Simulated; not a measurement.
Records of electronic-structure calculations. Some values are withheld and marked by numbers in brackets.

```cif
data_al5au3
_symmetry_space_group_name_H-M 'P1'
_symmetry_Int_Tables_number 1
_cell_length_a 7.0769
_cell_length_b 7.0769
_cell_length_c 7.0769
_cell_angle_alpha 109.471
_cell_angle_beta 109.471
_cell_angle_gamma 109.471
_cell_volume 272.84
loop_
_atom_site_label
_atom_site_type_symbol
_atom_site_symmetry_multiplicity
_atom_site_Wyckoff_symbol
_atom_site_fract_x
_atom_site_fract_y
_atom_site_fract_z
_atom_site_occupancy
Al1 Al 1 a 0.00997 0.25214 0.71893 1
Au1 Au 1 a 0.94096 0.48334 0.48399 1
Al2 Al 1 a 0.01555 0.76487 0.26345 1
Al3 Al 1 a 0.23438 0.99335 0.75217 1
Al4 Al 1 a 0.97951 0.00646 0.00261 1
Au2 Au 1 a 0.29378 0.28932 0.50892 1
Al5 Al 1 a 0.26360 0.49314 0.24433 1
Al6 Al 1 a 0.48928 0.74385 0.77146 1
Au3 Au 1 a 0.24021 0.77648 0.00065 1
Au4 Au 1 a 0.46452 0.94232 0.52082 1
Al7 Al 1 a 0.49593 0.22890 0.24167 1
Al8 Al 1 a 0.75564 0.51805 0.75029 1
Al9 Al 1 a 0.50001 0.47454 0.00074 1
Al10 Al 1 a 0.75477 0.76733 0.50994 1
Au5 Au 1 a 0.74810 0.95520 0.23761 1
Au6 Au 1 a 0.81378 0.31072 0.99241 1
_calc_subject 'Al5Au3 (Al on 62 % of the Au sites, one arrangement): core-level shifts'
_calc_method 'DFT, PBE, plane-wave PAW, default files, scalar-relativistic'
_calc_program 'unnamed code'
_calc_settings_of_one_run 'cutoff 420 eV, 6×6×6 k-mesh, Fermi-Dirac occupations, smearing width 0.08 eV, photon energies (21.2, 100, 1253.6, 1486.7, 5950) eV, gaussian fwhm 0.2 eV, lorentzian fwhm at zero 0.05 eV, sample temperature 77 K, light linear, analyser angle 54.7 deg from the beam (unpolarised) or the polarisation (linear), emission gaussian fwhm 0.2 eV, DOS method Gaussian, spectral half width 0.1 eV, supercell matrix ([3, -1, -1], [-1, 3, -1], [-1, -1, 3]), paw, PAW set soft 2'
_calc_cost '3 runs, 16 min in all on 4 threads of Arm Neoverse V1, shared host (the runs of this entry)'
_calc_notes 'Spin–orbit coupling is left out, which matters for the heavy atoms here.'
_calc_spread_of_the_al_level_over_the_listed_sites '[1]'
_calc_spread_of_the_au_level_over_the_listed_sites '0.08 eV'
_calc_strongest_listed_peak_within_13_ev_of_the_zero_at_1486p7_ev '5.0 eV binding, mostly Au 5d'
_calc_strongest_listed_peak_within_13_ev_of_the_zero_at_21p2_ev '5.0 eV binding, mostly Au 5d'
_calc_au_5d_centre_of_the_filled_part '-5.28 eV (9.6 states an atom)'
```

Fill in the bracketed values.

[1] spread of the Al level over the listed sites (Al5Au3): 0.16 eV. Over the listed sites the core levels spread as follows: Al 0.16 eV and Au 0.08 eV.

[Logs are printed without paths, hosts, clocks, repeated set-up lines and the standing remarks that a program may print on its own settings, such as how far it seeks lower states.]

[Hosts, paths, dates, database ids (printed as entryN), source tags and the programs' standing remarks are cut or masked in the printed files.]

[Maps of the electrostatic potential energy from the program leave out the sawtooth potential of an applied field or a dipole correction, so their vacuum need not be flat; work functions include it.]
